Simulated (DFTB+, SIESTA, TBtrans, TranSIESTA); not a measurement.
# Transport through ethenedithiolate between two C chains (relaxed at zero bias, lead layers held), part 3 of 6

Which level of theory is enough for the transmission of ethenedithiolate between two C chains (relaxed at zero bias, lead layers held)? The current runs along the third cell vector; the first and last atoms are layers of the leads.

SIESTA 5.4.2, TranSIESTA 5.4.2, TBtrans 5.4.2, DFTB+ 25.1 with libNEGF and DFTB+ 25.1; PBE, numerical atomic orbitals (DZP), PseudoDojo norm-conserving files converted to PSML; other levels are named step by step (the session's first sound run).

So far. Step 3 (One principal layer of the lead): SIESTA lists orbital radii in bohr. The longest on the lead's atoms, 5.44 bohr, is 2.88 Å, so two such orbitals overlap up to 5.75 Å; the nearest atoms of layers two apart are 8.96 Å apart. The projectors of the pseudopotentials let the Hamiltonian reach a little farther than the overlap. Step 4 (The junction at zero bias): The open region is not held to a fixed charge; it ends 0.064 electron under neutrality, which can shift levels.

### 5. Transmission at zero bias, case PBE, DZP

This step: PBE, numerical atomic orbitals (DZP), PseudoDojo norm-conserving files converted to PSML; open system by non-equilibrium Green functions (TBtrans 5.4.2).

T(E) comes from the Green function of the saved Hamiltonian with both leads attached, energy by energy.

TBT.fdf reads:

```
TS.Voltage 0 eV
%block TBT.k
  1 0 0 0.0
  0 1 0 0.0
  0 0 1 0.0
%endblock TBT.k
%block TBT.Contour.line
  from -2.0125 eV to 2.0125 eV
  delta 0.025 eV
  method mid-rule
%endblock TBT.Contour.line
TBT.T.Bulk true
TBT.DOS.Gf true
TBT.T.Eig 3
TBT.Elecs.Eta 0.0001 eV
TBT.DOS.A true
TBT.Current.Orb true
%include DEV.fdf
```

The run is started by

```
OMP_NUM_THREADS=1 mpirun -n 2 tbtrans TBT.fdf > dzp.tbt0.out
```

Output:

```text
[set-up: chosen lines alone; mixer, timer, moment and ruler lines and repeats of a warning are left out throughout]
                           *  WELCOME TO TBtrans  *
reinit: Reading from file TBT.fdf
reinit: System Label: DEV
tbt: Number of transport k-points = 1
tbt: Electronic temperature (reference)             =  300.0000 K
tbt: No applied bias
tbt:           >> Electrodes <<
tbt: >> Left
tbt:   Chemical shift                               =    0.000000 eV
tbt:   Electronic temperature                       =  300.000000 K
tbt:   Electrode self-energy imaginary Eta          =  0.1000E-03 eV
tbt: >> Right
tbt:   Chemical shift                               =    0.000000 eV
tbt:   Electronic temperature                       =  300.000000 K
tbt:   Electrode self-energy imaginary Eta          =  0.1000E-03 eV
ts:              >> TBtrans contour <<
 Left principal cell is perfect!
 Right principal cell is perfect!
Region (10): [A]-device
  [ 7 -- 16 ]
  [ 1 -- 6 ]
  [ 17 -- 22 ]
Region (3): [TRI] device region
tbt: [memory] sum of electrode and sparse: 1.404 MB
tbt: Estimated file size of DEV.TBT.nc: 6.437 MB
[...]
Currents (ensure entire Fermi function window):
Left -> Right, V [V] / I [A]:  0.00000     V /  0.00000     A
Left -> Right, V [V] / P [W]:  0.00000     V /  0.00000     W
```

Run time: 3.6 s. Hardware: 2 MPI ranks of Intel Xeon 6975P-C (Granite Rapids), shared host; peak memory 0.18 GiB.

Numbers from this step:

| Quantity | Value |
| --- | --- |
| transmission at the Fermi level | 0.2697 |
| open channels of the lead | 2.000 |
| conductance | 0.2701 G₀ |
| thermopower | 5.384 μV/K |

One spin. The transmission by energy, zero at the Fermi level:

```
energy (eV)  transmission
     -2.000          1.04
     -1.900          1.04
     -1.800          1.04
     -1.700          1.03
     -1.600          1.01
     -1.500         0.987
     -1.400         0.952
     -1.300         0.907
     -1.200         0.852
     -1.100         0.790
     -1.000         0.723
     -0.900         0.656
     -0.800         0.591
     -0.700         0.530
     -0.600         0.475
     -0.500         0.427
     -0.400         0.384
     -0.300         0.348
     -0.200         0.317
     -0.100         0.291
      0.000         0.270
      0.100         0.252
      0.200         0.237
      0.300         0.225
      0.400         0.216
      0.500         0.208
      0.600         0.203
      0.700         0.200
      0.800         0.199
      0.900         0.199
      1.000         0.201
      1.100         0.205
      1.200         0.212
      1.300         0.220
      1.400         0.231
      1.500         0.245
      1.600         0.262
      1.700         0.284
      1.800         0.310
      1.900         0.343
      2.000         0.383
```

Mulliken DOS an atom, one spin over height of the atomic layer and energy from the Fermi level.

Ten even steps from '0' (0.018 states/eV) to '9' (0.164 states/eV), each cell a mean:
```
47311374
47311374
37300373
28300382
28300382
18300381
18300381
18300381
08300380
08400480
18400481
18400481
18500581
28600682
38700783
38811883
48911984
48911984
48922984
58922985
59922995
59922995
```
Columns: height of the atomic layer (Å) from 8.39 to 17.6 (not evenly spaced); rows upwards: energy from the Fermi level (eV) from -2 to 2.

One spin. The open channels of the lead stays at 2.00 for energy from -2 to 2 eV.

One spin; device region. Density of states, device against energy, zero at the Fermi level; read off at these points:

energy (eV), density of states, device (states/eV) and a bar from the least value:
```
     -2.0       1.04 ##############################
     -1.9       1.03 #############################
     -1.8       1.02 ############################
     -1.7       1.01 ############################
     -1.6       1.00 ###########################
     -1.5       1.00 ###########################
     -1.4       0.99 ##########################
     -1.3       0.97 ##########################
     -1.2       0.96 ########################
     -1.1       0.93 #######################
     -1.0       0.90 #####################
     -0.9       0.87 ###################
     -0.8       0.84 #################
     -0.7       0.80 ###############
     -0.6       0.77 #############
     -0.5       0.74 ###########
     -0.4       0.71 #########
     -0.3       0.68 #######
     -0.2       0.66 ######
     -0.1       0.63 ####
      0.0       0.62 ###
      0.1       0.60 ##
      0.2       0.59 ##
      0.3       0.58 #
      0.4       0.57 
      0.5       0.57 
      0.6       0.57 
      0.7       0.57 
      0.8       0.57 
      0.9       0.57 
      1.0       0.58 #
      1.1       0.58 #
      1.2       0.59 ##
      1.3       0.60 ##
      1.4       0.62 ###
      1.5       0.63 ####
      1.6       0.65 #####
      1.7       0.67 #######
      1.8       0.70 ########
      1.9       0.73 ##########
      2.0       0.76 ############
```

Table of eigenchannel transmission by energy, zero at the Fermi level:

| energy (eV) | channel 1 | channel 2 |
| --- | --- | --- |
| -2.000 | 0.999 | 0.0444 |
| -1.900 | 1.000 | 0.0407 |
| -1.800 | 0.998 | 0.0374 |
| -1.700 | 0.992 | 0.0345 |
| -1.600 | 0.979 | 0.0319 |
| -1.500 | 0.957 | 0.0296 |
| -1.400 | 0.925 | 0.0275 |
| -1.300 | 0.881 | 0.0257 |
| -1.200 | 0.828 | 0.0241 |
| -1.100 | 0.767 | 0.0227 |
| -1.000 | 0.702 | 0.0215 |
| -0.900 | 0.636 | 0.0204 |
| -0.800 | 0.571 | 0.0194 |
| -0.700 | 0.512 | 0.0186 |
| -0.600 | 0.457 | 0.0178 |
| -0.500 | 0.409 | 0.0172 |
| -0.400 | 0.368 | 0.0166 |
| -0.300 | 0.332 | 0.0161 |
| -0.200 | 0.302 | 0.0157 |
| -0.100 | 0.276 | 0.0154 |
| 0.000 | 0.255 | 0.0151 |
| 0.100 | 0.237 | 0.0149 |
| 0.200 | 0.222 | 0.0147 |
| 0.300 | 0.210 | 0.0146 |
| 0.400 | 0.201 | 0.0145 |
| 0.500 | 0.194 | 0.0145 |
| 0.600 | 0.189 | 0.0145 |
| 0.700 | 0.186 | 0.0146 |
| 0.800 | 0.184 | 0.0147 |
| 0.900 | 0.184 | 0.0148 |
| 1.000 | 0.186 | 0.0150 |
| 1.100 | 0.190 | 0.0152 |
| 1.200 | 0.196 | 0.0155 |
| 1.300 | 0.204 | 0.0158 |
| 1.400 | 0.215 | 0.0161 |
| 1.500 | 0.228 | 0.0165 |
| 1.600 | 0.245 | 0.0170 |
| 1.700 | 0.266 | 0.0174 |
| 1.800 | 0.292 | 0.0180 |
| 1.900 | 0.324 | 0.0185 |
| 2.000 | 0.364 | 0.0192 |

The conductance is 0.270 G0. The largest eigenchannels at the Fermi level pass 0.25 and 0.015. The thermopower is positive, since T(E) falls through the Fermi level. By hand: With G0 = 2e²/h = 77.48 µS, G = 0.270 × 77.48 µS = 20.9 µS, a resistance of 47.8 kΩ. Mott's formula S = −(π²k²T/3e) d ln T/dE has the factor 7.33 µV/K × eV at 300 K; T(−0.05 eV) = 0.2801 and T(+0.05 eV) = 0.2603 give a slope of -0.733 per eV and S ≈ 5.37 µV/K, against 5.38 from the full integral. The shot noise follows from the channels: F = ΣT(1 − T)/ΣT = 0.205 / 0.270 = 0.76.

### 6. Self-consistent junction under bias, bias 0.5 V

This step: PBE, numerical atomic orbitals (DZP), PseudoDojo norm-conserving files converted to PSML; open system by non-equilibrium Green functions (TranSIESTA 5.4.2).

The lower lead's level is set to +0.25 eV and the upper one's to -0.25 eV. The run starts from the density of the voltage before, since a large jump in bias often fails to converge.

DEV.fdf reads:

```
SystemLabel DEV
NumberOfAtoms 22
NumberOfSpecies 3
%block ChemicalSpeciesLabel
  1 6 C
  2 16 S
  3 1 H
%endblock ChemicalSpeciesLabel
LatticeConstant 1.0 Ang
%block LatticeVectors
  9.470796 0.000000 0.000000
  0.000000 9.000000 0.000000
  0.000000 0.000000 25.997007
%endblock LatticeVectors
AtomicCoordinatesFormat Ang
%block AtomicCoordinatesAndAtomicSpecies
  4.735398 4.500000 0.640000 1
  4.735398 4.500000 1.920000 1
  4.735398 4.500000 3.200000 1
  4.735398 4.500000 4.480000 1
  4.735398 4.500000 5.760000 1
  4.735398 4.500000 7.040000 1
  4.627729 4.500001 8.390818 1
  4.541832 4.500001 9.678084 1
  3.500223 4.500004 11.005615 2
  6.275720 4.500002 12.699190 3
  4.125914 4.500002 12.686865 1
  5.344891 4.500002 13.310147 1
  3.195037 4.500002 13.297862 3
  5.970576 4.500004 14.991405 2
  4.928973 4.500000 16.318836 1
  4.843075 4.500001 17.606290 1
  4.735398 4.500000 18.957007 1
  4.735398 4.500000 20.237007 1
  4.735398 4.500000 21.517007 1
  4.735398 4.500000 22.797007 1
  4.735398 4.500000 24.077007 1
  4.735398 4.500000 25.357007 1
%endblock AtomicCoordinatesAndAtomicSpecies
XC.Functional GGA
XC.Authors PBE
PAO.BasisSize DZP
PAO.EnergyShift 0.01 Ry
PAO.SplitNorm 0.15
Mesh.Cutoff 250 Ry
ElectronicTemperature 300 K
Spin non-polarized
MaxSCFIterations 120
SCF.MustConverge true
SCF.DM.Tolerance 0.002
SCF.H.Tolerance 0.03 eV
TS.SCF.DM.Tolerance 0.0001
TS.SCF.H.Tolerance 3.675e-04 Ry
SCF.Mixer.Method Pulay
SCF.Mixer.Weight 0.1
SCF.Mixer.History 4
WriteMullikenPop 1
%block kgrid.MonkhorstPack
  1 0 0 0.0
  0 1 0 0.0
  0 0 6 0.0
%endblock kgrid.MonkhorstPack
%block TS.Elecs
  Left
  Right
%endblock TS.Elecs
%block TS.Elec.Left
  HS ELEC.TSHS
  DM-init bulk
  chemical-potential Left
  semi-inf-direction -A3
  electrode-position 1
  bulk true
  Eta 0.0001 eV
  Out-of-core true
  tbt.Out-of-core false
%endblock TS.Elec.Left
%block TS.Elec.Right
  HS ELEC.TSHS
  DM-init bulk
  chemical-potential Right
  semi-inf-direction +A3
  electrode-position end -1
  bulk true
  Eta 0.0001 eV
  Out-of-core true
  tbt.Out-of-core false
%endblock TS.Elec.Right
%block TS.ChemPots
  Left
  Right
%endblock TS.ChemPots
%block TS.ChemPot.Left
  mu V/2
  contour.eq
    begin
      C-Left
      T-Left
    end
%endblock TS.ChemPot.Left
%block TS.Contour.C-Left
  part circle
  from -40.0 eV + V/2 to -10 kT + V/2
  points 25
  method g-legendre
%endblock TS.Contour.C-Left
%block TS.Contour.T-Left
  part tail
  from prev to inf
  points 10
  method g-fermi
%endblock TS.Contour.T-Left
%block TS.ChemPot.Right
  mu -V/2
  contour.eq
    begin
      C-Right
      T-Right
    end
%endblock TS.ChemPot.Right
%block TS.Contour.C-Right
  part circle
  from -40.0 eV - V/2 to -10 kT - V/2
  points 25
  method g-legendre
%endblock TS.Contour.C-Right
%block TS.Contour.T-Right
  part tail
  from prev to inf
  points 10
  method g-fermi
%endblock TS.Contour.T-Right
TS.Elecs.Neglect.Principal true
TS.Contours.Eq.Pole 2.5 eV
%block TS.Contours.nEq
  neq
%endblock TS.Contours.nEq
%block TS.Contour.nEq.neq
  part line
  from -|V|/2 - 5 kT to |V|/2 + 5 kT
  delta 0.02 eV
  method mid-rule
%endblock TS.Contour.nEq.neq
SaveElectrostaticPotential true
DM.UseSaveDM true
SolutionMethod transiesta
TS.Voltage 0.5 eV
TS.SCF.dQ.Converge false
TS.Contours.nEq.Eta 0.005 eV
```

The run is started by

```
OMP_NUM_THREADS=1 mpirun -n 2 siesta DEV.fdf > dzp.scf0.5.out
```

Output:

```text
[set-up: chosen lines alone; mixer, timer, moment and ruler lines and repeats of a warning are left out throughout]
                           *  WELCOME TO SIESTA  *
reinit: Reading from file DEV.fdf
reinit: System Label: DEV
# WARNING: This information might be incomplete!
siesta: System type = chain
initatomlists: Number of atoms, orbitals, and projectors:     22   270   190
redata: Spin configuration                          = none
redata: Mesh Cutoff                                 =   250.0000 Ry
redata: Max. number of SCF Iter                     =      120
Total number of electrons:    86.000000
siesta: k-grid: Number of k-points = 4
ts: Voltage                                         =    0.5000 Volts
ts: Electronic temperature                          =  300.000000 K
ts: Solution method                                 =    BTD
ts:           >> Electrodes <<
ts: >> Left
ts:   Semi-infinite direction for electrode         = negative wrt. E3
ts:   Chemical shift                                =    0.250000 eV
ts:   Electronic temperature                        =  300.000000 K
ts:   Bulk H, S in electrode region                 =    T
ts: >> Right
ts:   Semi-infinite direction for electrode         = positive wrt. E3
ts:   Chemical shift                                =   -0.250000 eV
ts:   Electronic temperature                        =  300.000000 K
ts:   Bulk H, S in electrode region                 =    T
ts:            >> Residual contour <<
ts:    Number of poles                              =   16
ts:    Number of poles                              =   16
ts:          >> Equilibrium contour <<
ts:         >> non-Equilibrium contour <<
 Left principal cell is perfect!
 Right principal cell is perfect!
Attempting to read DM, EDM from TSDE file... Succeeded...
                     *  WELCOME TO TRANSIESTA  *
InitMesh: MESH = 96 x 90 x 250 = 2160000
InitMesh: Mesh cutoff (required, used) =   250.000   255.585 Ry
[...]
transiesta: Charge distribution, target =     86.00000
Total charge                  [Q]  :     85.93643
Device                        [D]  :     36.41099
Left                          [E1] :    22.36470
Left                 / device [C1] :     1.58032
Right                         [E2] :    22.36470
Right                / device [C2] :     1.58043
Other                         [O]  :      1.63530
Excess charge                [dQ]  : -6.35730E-02
ts-q:         D        E1        C1        E2        C2         dQ
ts-q:    36.395    22.365     1.638    22.365     1.398 -0.204E+00
[...]
iscf     Eharris(eV)        E_KS(eV)     FreeEng(eV)     dDmax    Ef(eV) dHmax(eV)
ts-scf:    1    -4771.295177    -4776.491751    -4776.491751  0.287916 -4.684237  5.470059
ts-q:    36.606    22.365     1.250    22.365     1.641 -0.138E+00
ts-scf:    2    -4762.703857    -4774.409567    -4774.409567  0.888634 -4.684237  9.089713
ts-q:    36.663    22.365     1.624    22.365     1.626  0.278E+00
ts-scf:    3    -4791.778167    -4785.354076    -4785.354076  0.594962 -4.684237  2.532713
ts-q:    36.529    22.365     1.605    22.365     1.607  0.106E+00
ts-scf:    4    -4780.325411    -4782.879720    -4782.879720  0.102296 -4.684237  1.351456
ts-q:    36.360    22.365     1.573    22.365     1.559 -0.143E+00
ts-scf:    5    -4774.714853    -4778.919226    -4778.919226  0.122912 -4.684237  0.660095
ts-q:    36.429    22.365     1.587    22.365     1.583 -0.359E-01
ts-scf:    6    -4782.375825    -4780.648146    -4780.648146  0.045787 -4.684237  0.223622
ts-q:    36.410    22.365     1.583    22.365     1.577 -0.649E-01
ts-scf:    7    -4779.708128    -4780.183152    -4780.183152  0.012906 -4.684237  0.014933
ts-q:    36.412    22.365     1.584    22.365     1.578 -0.613E-01
ts-scf:    8    -4780.301740    -4780.242016    -4780.242016  0.001537 -4.684237  0.018450
ts-q:    36.410    22.365     1.584    22.365     1.577 -0.641E-01
ts-scf:    9    -4780.148853    -4780.195787    -4780.195787  0.001281 -4.684237  0.005197
ts-q:    36.411    22.365     1.584    22.365     1.577 -0.639E-01
ts-scf:   10    -4780.202380    -4780.199080    -4780.199080  0.000311 -4.684237  0.002690
ts-q:    36.411    22.365     1.584    22.365     1.577 -0.639E-01
ts-scf:   11    -4780.200525    -4780.199792    -4780.199792  0.000080 -4.684237  0.002108
SCF Convergence by DM+H criterion
max |DM_out - DM_in|         :     0.0000795667
max |H_out - H_in|      (eV) :     0.0021081582
     Q(TS) - Q(dev)          :    -0.0638507220
SCF cycle converged after 11 iterations
[...]
siesta: E_KS(eV) =            -3552.4922
[...]
Max    2.755312    constrained
[...]
Max    1.422034    constrained
[...]
transiesta: Charge distribution, target =     86.00000
Total charge                  [Q]  :     85.93615
Device                        [D]  :     36.41056
Left                          [E1] :    22.36470
Left                 / device [C1] :     1.58366
Right                         [E2] :    22.36470
Right                / device [C2] :     1.57723
Other                         [O]  :      1.63530
Excess charge                [dQ]  : -6.38507E-02
[...]
siesta: Final energy (eV):
siesta:  Band Struct. =   -1112.509195
siesta:       Kinetic =    2200.558619
siesta:       Hartree =    4483.166069
siesta:         Edftu =       0.000000
siesta:       Eso     =       0.000000
siesta:    Ext. field =       0.000000
siesta:         Exch. =   -1114.560333
siesta:         Corr. =    -102.184413
siesta:     Bulk bias =       0.000000
siesta:   Exch.-corr. =   -1216.744746
siesta:  Ion-electron =  -10975.385951
siesta:       Ion-ion =    1955.913837
siesta:       Ekinion =       0.000000
siesta: D3 dispersion =       0.000000
siesta:         Total =   -3552.492172
ts:         E-dN  =       0.085211
ts:     Band Stru =    -516.053034
ts:       Kinetic =     910.202770
ts:      Ion-elec =  -10912.737722
ts:         Total =   -4780.199792
siesta:         Fermi =      -4.684237
siesta: Atomic forces (eV/Ang):
siesta:      1    0.000102   -0.000000   -0.452655
siesta:      2    0.000478   -0.000000   -0.012635
siesta:      3    0.001543   -0.000000    0.007820
siesta:      4    0.007033   -0.000000   -0.118758
siesta:      5    0.135276   -0.000001    0.458530
siesta:      6    1.163466   -0.000009    2.755312
siesta:      7   -1.421195    0.000010    0.016140
siesta:      8    0.067553    0.000001    0.492886
siesta:      9   -0.049510   -0.000002   -0.151345
siesta:     10    0.030377    0.000000    0.010248
siesta:     11   -0.008457    0.000001   -0.057985
siesta:     12    0.032685   -0.000001   -0.001212
siesta:     13   -0.025118    0.000001   -0.000869
siesta:     14   -0.085024   -0.000002    0.199128
siesta:     15    0.090576    0.000004   -0.528789
siesta:     16    1.422034    0.000009   -0.126538
siesta:     17   -1.220970   -0.000010   -1.778651
siesta:     18   -0.132595   -0.000001   -0.471152
siesta:     19   -0.006129   -0.000000    0.122714
siesta:     20   -0.001544   -0.000000    0.019466
siesta:     21   -0.000480   -0.000000   -0.039599
siesta:     22   -0.000104   -0.000000   -0.495433
siesta: ----------------------------------------
siesta:    Tot   -0.000001   -0.000000   -0.153376
[...]
WARNING: BASIS_ENTHALPY and BASIS_HARRIS_ENTHALPY files are deprecated. They will be removed in future releases.
[...]
Mulliken Atomic Populations:
Atom #   charge [q] valence [e]  Species
     1     0.000029    3.999971  C
     2    -0.000057    4.000057  C
     3     0.000035    3.999965  C
     4    -0.000658    4.000658  C
     5    -0.022989    4.022989  C
     6     0.049464    3.950536  C
     7    -0.067890    4.067890  C
     8    -0.098826    4.098826  C
     9     0.162880    5.837120  S
    10    -0.195276    1.195276  H
    11     0.190942    3.809058  C
    12     0.186337    3.813663  C
    13    -0.196977    1.196977  H
    14     0.171628    5.828372  S
    15    -0.079970    4.079970  C
    16    -0.063855    4.063855  C
    17     0.049977    3.950023  C
    18    -0.020562    4.020562  C
    19    -0.000387    4.000387  C
    20     0.000035    3.999965  C
    21    -0.000057    4.000057  C
    22     0.000029    3.999971  C
--------------------
 Total     0.063851
[...]
dhscf: Vacuum level (max, mean) =    0.148388   -0.299152 eV
[...]
Job completed
Job completed
```

Run time: 16 s. Hardware: 2 MPI ranks; peak memory 0.65 GiB.

This step gave:

```
excess charge of the open region : -0.0639 e
```

Electrostatic, mean over the points within 1.5 Å of the atoms' projections. The potential energy less that at 0 V, bias 0.5 V by z:

```csv
z (Å),"potential energy less that at 0 V, bias 0.5 V (eV)"
0,0.250
1,0.242
2,0.233
3,0.225
4,0.219
5,0.214
6,0.214
7,0.223
8,0.201
9,0.176
10,0.146
11,0.107
12,0.0542
13,-0.00541
14,-0.0630
15,-0.117
16,-0.153
17,-0.182
18,-0.205
19,-0.225
20,-0.217
21,-0.217
22,-0.221
23,-0.228
24,-0.235
25,-0.244
```

The open region is not held to a fixed charge; it ends 0.064 electron under neutrality, which can shift levels.

(Continued in part 4 of 6.)

[Logs are printed without paths, hosts, clocks, repeated set-up lines and the standing remarks that a program may print on its own settings, such as how far it seeks lower states.]

[Hosts, paths, dates, database ids (printed as entryN), source tags and the programs' standing remarks are cut or masked in the printed files.]

[The hand estimate by Mott's formula is printed only where it lies within 25 % of the full integral.]
